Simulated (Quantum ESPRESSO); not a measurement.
# MnO2 (Pyrolusite): parallel and opposed starts, part 2 of 3

Aim: find out which collinear order of MnO2 (Pyrolusite) costs least.

Quantum ESPRESSO 7.5; PBE with U = 4 eV on Mn d (ortho-atomic projectors); plane waves with GBRV 1.5 PBE potentials, no spin-orbit coupling.

So far, largest spin moment in the atom's sphere (μB): step 2 (start 1: ferro ++) 2.71.

## (3) Start 2: antiferro +−

Contents of pw.in:

```
&CONTROL
  calculation = 'scf'
  prefix = 'pwscf'
  outdir = './tmp'
  pseudo_dir = './pseudo'
  disk_io = 'nowf'
/
&SYSTEM
  ibrav = 0
  celldm(1) = 8
  nat = 6
  ntyp = 3
  ecutwfc = 40
  ecutrho = 280
  nbnd = 37
  occupations = 'smearing'
  smearing = 'fd'
  degauss = 0.00367493
  nspin = 2
  starting_magnetization(1) = 0.3
  starting_magnetization(2) = -0.3
  starting_magnetization(3) = 0
/
&ELECTRONS
  conv_thr = 1.2d-08
  electron_maxstep = 150
  mixing_beta = 0.3
/
ATOMIC_SPECIES
Mn1    54.9380 mn_pbe_v1.5.uspp.F.UPF
Mn2    54.9380 mn_pbe_v1.5.uspp.F.UPF
O      15.9990 o_pbe_v1.2.uspp.F.UPF
CELL_PARAMETERS alat
   1.0389478017427    0.0000000000000    0.0000000000000
   0.0000000000000    1.0389478017427    0.0000000000000
   0.0000000000000    0.0000000000000    0.6786478945062
ATOMIC_POSITIONS crystal
Mn1     0.0000000000    0.0000000000    0.0000000000
Mn2     0.5000000000    0.5000000000    0.5000000000
O       0.3051500000    0.3051500000    0.0000000000
O       0.1948500000    0.8051500000    0.5000000000
O       0.6948500000    0.6948500000    0.0000000000
O       0.8051500000    0.1948500000    0.5000000000
K_POINTS automatic
8 8 8 0 0 0
HUBBARD {ortho-atomic}
U Mn1-3d 4.0000
U Mn2-3d 4.0000
```

Run with:

```console
> OMP_NUM_THREADS=1 mpirun -n 4 pw.x -nk 4 -in pw.in > pw.out
```

What it wrote:

```text
[banner, memory and clock lines left out]
Program PWSCF v.7.5 starts

     Message from routine setup:
     using ibrav=0 with symmetry is DISCOURAGED, use correct ibrav instead

     bravais-lattice index     =            0
     lattice parameter (alat)  =       8.0000  a.u.
     unit-cell volume          =     375.0610 (a.u.)^3
     number of atoms/cell      =            6
     number of atomic types    =            3
     number of electrons       =        54.00
     number of Kohn-Sham states=           37
     kinetic-energy cutoff     =      40.0000  Ry
     charge density cutoff     =     280.0000  Ry
     scf convergence threshold =      1.2E-08
     mixing beta               =       0.3000
     number of iterations used =            8  plain     mixing
     Exchange-correlation= SLA  PW   PBE  PBE
                           (   1   4   3   4   0   0   0)
     Hubbard projectors: ortho-atomic
     Hubbard parameters of DFT+U (Dudarev formulation) in eV:
     U(Mn1-3d) =  4.0000
     U(Mn2-3d) =  4.0000

     Internal variables: lda_plus_u =T, lda_plus_u_kind = 0

     Internal variables: orbital_resolved =F, hub_pot_fix =F, apply_U = F

     celldm(1)=   8.000000  celldm(2)=   0.000000  celldm(3)=   0.000000
     celldm(4)=   0.000000  celldm(5)=   0.000000  celldm(6)=   0.000000

     crystal axes: (cart. coord. in units of alat)
               a(1) = (   1.038948   0.000000   0.000000 )
               a(2) = (   0.000000   1.038948   0.000000 )
               a(3) = (   0.000000   0.000000   0.678648 )

     reciprocal axes: (cart. coord. in units 2 pi/alat)
               b(1) = (  0.962512  0.000000  0.000000 )
               b(2) = (  0.000000  0.962512  0.000000 )
               b(3) = (  0.000000  0.000000  1.473518 )

     PseudoPot. # 1 for Mn read from file:
     mn_pbe_v1.5.uspp.F.UPF
     Pseudo is Ultrasoft + core correction, Zval = 15.0

     PseudoPot. # 2 for Mn read from file:
     mn_pbe_v1.5.uspp.F.UPF
     Pseudo is Ultrasoft + core correction, Zval = 15.0

     PseudoPot. # 3 for O  read from file:
     o_pbe_v1.2.uspp.F.UPF
     Pseudo is Ultrasoft + core correction, Zval =  6.0

     atomic species   valence    mass     pseudopotential
     Mn1              15.00    54.93800     Mn( 1.00)
     Mn2              15.00    54.93800     Mn( 1.00)
     O                 6.00    15.99900     O ( 1.00)

     Starting magnetic structure
     atomic species   magnetization
     Mn1             0.300
     Mn2            -0.300
     O               0.000

      8 Sym. Ops., with inversion, found

   Cartesian axes

     site n.     atom                  positions (alat units)
         1        Mn1    tau(   1) = (   0.0000000   0.0000000   0.0000000  )
         2        Mn2    tau(   2) = (   0.5194739   0.5194739   0.3393239  )
         3        O      tau(   3) = (   0.3170349   0.3170349   0.0000000  )
         4        O      tau(   4) = (   0.2024390   0.8365088   0.3393239  )
         5        O      tau(   5) = (   0.7219129   0.7219129   0.0000000  )
         6        O      tau(   6) = (   0.8365088   0.2024390   0.3393239  )

     number of k points=   105  Fermi-Dirac smearing, width (Ry)=  0.0037

     Number of k-points >= 100: set verbosity='high' to print them.

     Dense  grid:    29729 G-vectors     FFT dimensions: (  45,  45,  30)

     Smooth grid:    12801 G-vectors     FFT dimensions: (  36,  36,  24)

     Check: negative core charge=   -0.000046
     Generating pointlists ...
     new r_m :   0.1831 (alat units)  1.4651 (a.u.) for type    1
     new r_m :   0.1831 (alat units)  1.4651 (a.u.) for type    2
     new r_m :   0.1831 (alat units)  1.4651 (a.u.) for type    3

     Initial potential from superposition of free atoms

     starting charge      52.9998, renormalised to      54.0000

     STARTING HUBBARD OCCUPATIONS:

     =================== HUBBARD OCCUPATIONS ===================
     ------------------------ ATOM    1 ------------------------
     Tr[ns(  1)] (up, down, total) =   5.00000  0.00000  5.00000
     Atomic magnetic moment for atom   1 =   5.00000
     [... lines left out ...]
     ------------------------ ATOM    2 ------------------------
     Tr[ns(  2)] (up, down, total) =   0.00000  5.00000  5.00000
     Atomic magnetic moment for atom   2 =  -5.00000
     [... lines left out ...]
     Number of occupied Hubbard levels =   10.0000

     Atomic wfc used for Hubbard projectors are orthogonalized

     Starting wfcs are   42 randomized atomic wfcs

     Self-consistent Calculation

     iteration #  1     ecut=    40.00 Ry     beta= 0.30
     Davidson diagonalization with overlap
     ethr =  1.00E-02,  avg # of iterations =  3.2

     =================== HUBBARD OCCUPATIONS ===================
     ------------------------ ATOM    1 ------------------------
     Tr[ns(  1)] (up, down, total) =   3.57525  0.35533  3.93059
     Atomic magnetic moment for atom   1 =   3.21992
     [... lines left out ...]
     ------------------------ ATOM    2 ------------------------
     Tr[ns(  2)] (up, down, total) =   0.35533  3.57528  3.93061
     Atomic magnetic moment for atom   2 =  -3.21995
     [... lines left out ...]
     Number of occupied Hubbard levels =    7.8612

     total energy              =    -550.44658818 Ry
     estimated scf accuracy    <       4.39662472 Ry

     total magnetization       =     0.00 Bohr mag/cell
     absolute magnetization    =     6.75 Bohr mag/cell

     iteration #  2     ecut=    40.00 Ry     beta= 0.30
     Davidson diagonalization with overlap
     ethr =  8.14E-03,  avg # of iterations =  2.0

     total energy              =    -551.23964362 Ry
     estimated scf accuracy    <       0.48618968 Ry

     total magnetization       =    -0.00 Bohr mag/cell
     absolute magnetization    =     6.87 Bohr mag/cell

     [... further iterations left out ...]

     iteration # 14     ecut=    40.00 Ry     beta= 0.30
     Davidson diagonalization with overlap
     ethr =  5.26E-09,  avg # of iterations =  1.4

     negative rho (up, down):  0.000E+00 1.831E-04

     total energy              =    -551.36774085 Ry
     estimated scf accuracy    <       0.00000018 Ry

     total magnetization       =    -0.00 Bohr mag/cell
     absolute magnetization    =     6.45 Bohr mag/cell

     iteration # 15     ecut=    40.00 Ry     beta= 0.30
     Davidson diagonalization with overlap
     ethr =  3.30E-10,  avg # of iterations =  2.0

     negative rho (up, down):  0.000E+00 1.831E-04

     Magnetic moment per site  (integrated on atomic sphere of radius R)
     atom   1 (R=0.183)  charge= 11.6166  magn=  2.6059
     atom   2 (R=0.183)  charge= 11.6169  magn= -2.6061
     atom   3 (R=0.183)  charge=  5.2387  magn= -0.0073
     atom   4 (R=0.183)  charge=  5.2389  magn=  0.0073
     atom   5 (R=0.183)  charge=  5.2387  magn= -0.0073
     atom   6 (R=0.183)  charge=  5.2389  magn=  0.0073

     End of self-consistent calculation

     =================== HUBBARD OCCUPATIONS ===================
     ------------------------ ATOM    1 ------------------------
     Tr[ns(  1)] (up, down, total) =   3.99847  1.01105  5.00951
     Atomic magnetic moment for atom   1 =   2.98742
     [... lines left out ...]
     ------------------------ ATOM    2 ------------------------
     Tr[ns(  2)] (up, down, total) =   1.01102  3.99850  5.00952
     Atomic magnetic moment for atom   2 =  -2.98748
     [... lines left out ...]
     Number of occupied Hubbard levels =   10.0190

     Number of k-points >= 100: set verbosity='high' to print the bands.

     the Fermi energy is    10.6938 ev

!    total energy              =    -551.36774100 Ry
     estimated scf accuracy    <          4.2E-09 Ry
     smearing contrib. (-TS)   =      -0.00001506 Ry
     internal energy E=F+TS    =    -551.36772594 Ry

     The total energy is F=E-TS. E is the sum of the following terms:
     one-electron contribution =    -262.15205682 Ry
     hartree contribution      =     158.53510316 Ry
     xc contribution           =     -82.25396788 Ry
     ewald contribution        =    -365.87303250 Ry
     Hubbard energy            =       0.37622810 Ry

     total magnetization       =    -0.00 Bohr mag/cell
     absolute magnetization    =     6.45 Bohr mag/cell

     convergence has been achieved in  15 iterations
```

The job ended after 71 s (4 MPI ranks of Intel Xeon Platinum 8259CL at 2.50GHz (Skylake/Cascade Lake), shared host; peak memory 0.63 GiB).

Spin moment in the atom's sphere by atom:

```
atom  spin moment in the atom's sphere (μB)
 Mn1                                   2.61
 Mn2                                  -2.61
  O3                                  -0.01
  O4                                   0.01
  O5                                  -0.01
  O6                                   0.01
```

This step gave:

- smearing term TS: 2.05e-4 eV
- magnetization: 0 μB
- absolute magnetization: 6.455 μB
- final state: antiferromagnetic

Spin density in the ab plane at fractional z = 0.000, with atoms of Mn and O within 0.2 Å of it.

Ten even steps from '0' (-0.2 e/Å³) to '9' (4.8 e/Å³), each cell a mean:
```
95100000000025
42000000000002
10000000000000
00000000000000
00000000000000
00000000000000
00000000000000
00000000000000
00000000000000
00000000000000
00000000000000
10000000000001
41000000000025
94100000000149
```
Columns run along a (4.4 Å), rows up along b (4.4 Å). Atoms in or near the plane, at fractional coordinates: Mn at (0.00, 0.00), O at (0.31, 0.31), O at (0.69, 0.69).

Valence density in the ab plane at fractional z = 0.000, with atoms of Mn and O within 0.2 Å of it. It is the smooth field of the valence electrons, not physical close to the nuclei.

Ten steps, logarithmic in the rise over the least value, from '0' (0 e/Å³) to '9' (17 e/Å³), each cell a mean:
```
98410000011379
86310001233357
32100012466433
11000013687631
00000014678631
00000113566420
00122212343210
01245421111100
02467642100000
12578752000000
23577642000011
53355421000134
96332210001268
99521000001389
```
Columns run along a (4.4 Å), rows up along b (4.4 Å). Atoms in or near the plane, at fractional coordinates: Mn at (0.00, 0.00), O at (0.31, 0.31), O at (0.69, 0.69).

## (4) Start 3: antiferro q=(0,1/2,0) +−+−

This order needs a doubled cell of 12 atoms. The wavevector q is in fractions of the reciprocal vectors of the crystal's primitive cell, as the cells of these inputs are built from it; moments change sign between cells as cos(2π q·R).

Contents of pw.in:

```
&CONTROL
  calculation = 'scf'
  prefix = 'pwscf'
  outdir = './tmp'
  pseudo_dir = './pseudo'
  disk_io = 'nowf'
/
&SYSTEM
  ibrav = 0
  celldm(1) = 8
  nat = 12
  ntyp = 3
  ecutwfc = 40
  ecutrho = 280
  nbnd = 70
  occupations = 'smearing'
  smearing = 'fd'
  degauss = 0.00367493
  nspin = 2
  starting_magnetization(1) = 0.3
  starting_magnetization(2) = -0.3
  starting_magnetization(3) = 0
/
&ELECTRONS
  conv_thr = 2.4d-08
  electron_maxstep = 150
  mixing_beta = 0.3
/
ATOMIC_SPECIES
Mn1    54.9380 mn_pbe_v1.5.uspp.F.UPF
Mn2    54.9380 mn_pbe_v1.5.uspp.F.UPF
O      15.9990 o_pbe_v1.2.uspp.F.UPF
CELL_PARAMETERS alat
   1.0389478017427    0.0000000000000    0.0000000000000
   0.0000000000000    2.0778956034854    0.0000000000000
   0.0000000000000    0.0000000000000    0.6786478945062
ATOMIC_POSITIONS crystal
Mn1     0.0000000000    0.0000000000    0.0000000000
Mn2     0.0000000000    0.5000000000    0.0000000000
Mn1     0.5000000000    0.2500000000    0.5000000000
Mn2     0.5000000000    0.7500000000    0.5000000000
O       0.3051500000    0.1525750000    0.0000000000
O       0.3051500000    0.6525750000    0.0000000000
O       0.1948500000    0.4025750000    0.5000000000
O       0.1948500000    0.9025750000    0.5000000000
O       0.6948500000    0.3474250000    0.0000000000
O       0.6948500000    0.8474250000    0.0000000000
O       0.8051500000    0.0974250000    0.5000000000
O       0.8051500000    0.5974250000    0.5000000000
K_POINTS automatic
8 4 8 0 0 0
HUBBARD {ortho-atomic}
U Mn1-3d 4.0000
U Mn2-3d 4.0000
```

What it wrote:

```text
     [... lines left out ...]
Program PWSCF v.7.5 starts
     [... lines left out ...]
     number of atoms/cell      =           12
     [... lines left out ...]
     number of electrons       =       108.00
     number of Kohn-Sham states=           70
     kinetic-energy cutoff     =      40.0000  Ry
     charge density cutoff     =     280.0000  Ry
     scf convergence threshold =      2.4E-08
     [... lines left out ...]
      4 Sym. Ops. (no inversion) found ( 2 have fractional translation)
     [... lines left out ...]
     number of k points=    75  Fermi-Dirac smearing, width (Ry)=  0.0037
     [... lines left out ...]
     iteration # 16     ecut=    40.00 Ry     beta= 0.30
     [... lines left out ...]
     Magnetic moment per site  (integrated on atomic sphere of radius R)
     atom   1 (R=0.183)  charge= 11.6168  magn=  2.6438
     atom   2 (R=0.183)  charge= 11.6168  magn= -2.6438
     atom   3 (R=0.183)  charge= 11.6168  magn=  2.6438
     atom   4 (R=0.183)  charge= 11.6168  magn= -2.6438
     atom   5 (R=0.183)  charge=  5.2403  magn= -0.0454
     atom   6 (R=0.183)  charge=  5.2403  magn=  0.0454
     atom   7 (R=0.183)  charge=  5.2386  magn=  0.0046
     atom   8 (R=0.183)  charge=  5.2387  magn= -0.0046
     atom   9 (R=0.183)  charge=  5.2387  magn= -0.0046
     atom  10 (R=0.183)  charge=  5.2386  magn=  0.0046
     atom  11 (R=0.183)  charge=  5.2403  magn= -0.0454
     atom  12 (R=0.183)  charge=  5.2403  magn=  0.0454
     [... lines left out ...]
     Tr[ns(  1)] (up, down, total) =   4.01925  0.98447  5.00372
     [... lines left out ...]
     Tr[ns(  2)] (up, down, total) =   0.98445  4.01924  5.00369
     [... lines left out ...]
     Tr[ns(  3)] (up, down, total) =   4.01925  0.98447  5.00372
     [... lines left out ...]
     Tr[ns(  4)] (up, down, total) =   0.98445  4.01924  5.00369
     [... lines left out ...]
     the Fermi energy is    10.7361 ev
!    total energy              =   -1102.73447645 Ry
     estimated scf accuracy    <       0.00000001 Ry
     smearing contrib. (-TS)   =      -0.00001420 Ry
     [... lines left out ...]
     total magnetization       =     0.00 Bohr mag/cell
     absolute magnetization    =    13.29 Bohr mag/cell
     convergence has been achieved in  16 iterations
```

It took 4.2 min on 4 MPI ranks; peak memory 1.3 GiB.

Spin moment in the atom's sphere by atom:

| atom | spin moment in the atom's sphere (μB) |
| --- | --- |
| Mn1 | 2.64 |
| Mn2 | -2.64 |
| Mn3 | 2.64 |
| Mn4 | -2.64 |
| O5 | -0.05 |
| O6 | 0.05 |
| O7 | 0.00 |
| O8 | 0.00 |
| O9 | 0.00 |
| O10 | 0.00 |
| O11 | -0.05 |
| O12 | 0.05 |

Read from the output:

```
smearing term TS       : 1.93e-4 eV
magnetization          : 0 μB
absolute magnetization : 13.29 μB
final state            : antiferromagnetic
```

## (5) Run 4, typed as antiferro q=(0,0,1/2) +−+−

The cell is doubled to 12 atoms to hold this order.

Contents of pw.in:

```
&CONTROL
  calculation = 'scf'
  prefix = 'pwscf'
  outdir = './tmp'
  pseudo_dir = './pseudo'
  disk_io = 'nowf'
/
&SYSTEM
  ibrav = 0
  celldm(1) = 8
  nat = 12
  ntyp = 3
  ecutwfc = 40
  ecutrho = 280
  nbnd = 70
  occupations = 'smearing'
  smearing = 'fd'
  degauss = 0.00367493
  nspin = 2
  starting_magnetization(1) = 0.3
  starting_magnetization(2) = -0.3
  starting_magnetization(3) = 0
/
&ELECTRONS
  conv_thr = 2.4d-08
  electron_maxstep = 150
  mixing_beta = 0.3
/
ATOMIC_SPECIES
Mn1    54.9380 mn_pbe_v1.5.uspp.F.UPF
Mn2    54.9380 mn_pbe_v1.5.uspp.F.UPF
O      15.9990 o_pbe_v1.2.uspp.F.UPF
CELL_PARAMETERS alat
   1.0389478017427    0.0000000000000    0.0000000000000
   0.0000000000000    1.0389478017427    0.0000000000000
   0.0000000000000    0.0000000000000    1.3572957890125
ATOMIC_POSITIONS crystal
Mn1     0.0000000000    0.0000000000    0.0000000000
Mn2     0.0000000000    0.0000000000    0.5000000000
Mn1     0.5000000000    0.5000000000    0.2500000000
Mn2     0.5000000000    0.5000000000    0.7500000000
O       0.3051500000    0.3051500000    0.0000000000
O       0.3051500000    0.3051500000    0.5000000000
O       0.1948500000    0.8051500000    0.2500000000
O       0.1948500000    0.8051500000    0.7500000000
O       0.6948500000    0.6948500000    0.0000000000
O       0.6948500000    0.6948500000    0.5000000000
O       0.8051500000    0.1948500000    0.2500000000
O       0.8051500000    0.1948500000    0.7500000000
K_POINTS automatic
8 8 4 0 0 0
HUBBARD {ortho-atomic}
U Mn1-3d 4.0000
U Mn2-3d 4.0000
```

What it wrote:

```text
     [... lines left out ...]
Program PWSCF v.7.5 starts
     [... lines left out ...]
     number of atoms/cell      =           12
     [... lines left out ...]
     number of electrons       =       108.00
     number of Kohn-Sham states=           70
     kinetic-energy cutoff     =      40.0000  Ry
     charge density cutoff     =     280.0000  Ry
     scf convergence threshold =      2.4E-08
     [... lines left out ...]
      8 Sym. Ops. (no inversion) found ( 4 have fractional translation)
     [... lines left out ...]
     number of k points=    45  Fermi-Dirac smearing, width (Ry)=  0.0037
     [... lines left out ...]
     iteration # 16     ecut=    40.00 Ry     beta= 0.30
     [... lines left out ...]
     Magnetic moment per site  (integrated on atomic sphere of radius R)
     atom   1 (R=0.183)  charge= 11.6164  magn=  2.6032
     atom   2 (R=0.183)  charge= 11.6164  magn= -2.6032
     atom   3 (R=0.183)  charge= 11.6164  magn=  2.6032
     atom   4 (R=0.183)  charge= 11.6164  magn= -2.6032
     atom   5 (R=0.183)  charge=  5.2391  magn= -0.0175
     atom   6 (R=0.183)  charge=  5.2391  magn=  0.0175
     atom   7 (R=0.183)  charge=  5.2391  magn= -0.0175
     atom   8 (R=0.183)  charge=  5.2391  magn=  0.0175
     atom   9 (R=0.183)  charge=  5.2391  magn= -0.0175
     atom  10 (R=0.183)  charge=  5.2391  magn=  0.0175
     atom  11 (R=0.183)  charge=  5.2391  magn= -0.0175
     atom  12 (R=0.183)  charge=  5.2391  magn=  0.0175
     [... lines left out ...]
     Tr[ns(  1)] (up, down, total) =   3.99912  1.00991  5.00903
     [... lines left out ...]
     Tr[ns(  2)] (up, down, total) =   1.00991  3.99912  5.00903
     [... lines left out ...]
     Tr[ns(  3)] (up, down, total) =   3.99912  1.00991  5.00903
     [... lines left out ...]
     Tr[ns(  4)] (up, down, total) =   1.00991  3.99912  5.00903
     [... lines left out ...]
     the Fermi energy is    10.7311 ev
!    total energy              =   -1102.73364742 Ry
     estimated scf accuracy    <          3.5E-09 Ry
     smearing contrib. (-TS)   =      -0.00001390 Ry
     [... lines left out ...]
     total magnetization       =    -0.00 Bohr mag/cell
     absolute magnetization    =    12.94 Bohr mag/cell
     convergence has been achieved in  16 iterations
```

Run time: 2.6 min. Hardware: 4 MPI ranks; peak memory 1.1 GiB; 10 min of CPU time.

This step gave:

```
smearing term TS       : 1.89e-4 eV
magnetization          : 0 μB
absolute magnetization : 12.94 μB
final state            : antiferromagnetic
largest moment         : 2.603 μB
```

(Part 2 of 3 ends here.)

[Logs and program files are shortened in this print: banners, set-up blocks, solver, clock and traceback lines can be left out without a mark of their own.]

[Logs are printed without paths, hosts, clocks, repeated set-up lines and the standing remarks that a program may print on its own settings, such as how far it seeks lower states.]

[Hosts, paths, dates, database ids (printed as entryN), source tags and the programs' standing remarks are cut or masked in the printed files.]

[Where a cell is said to come from a database of computed structures, the database is the Materials Project.]
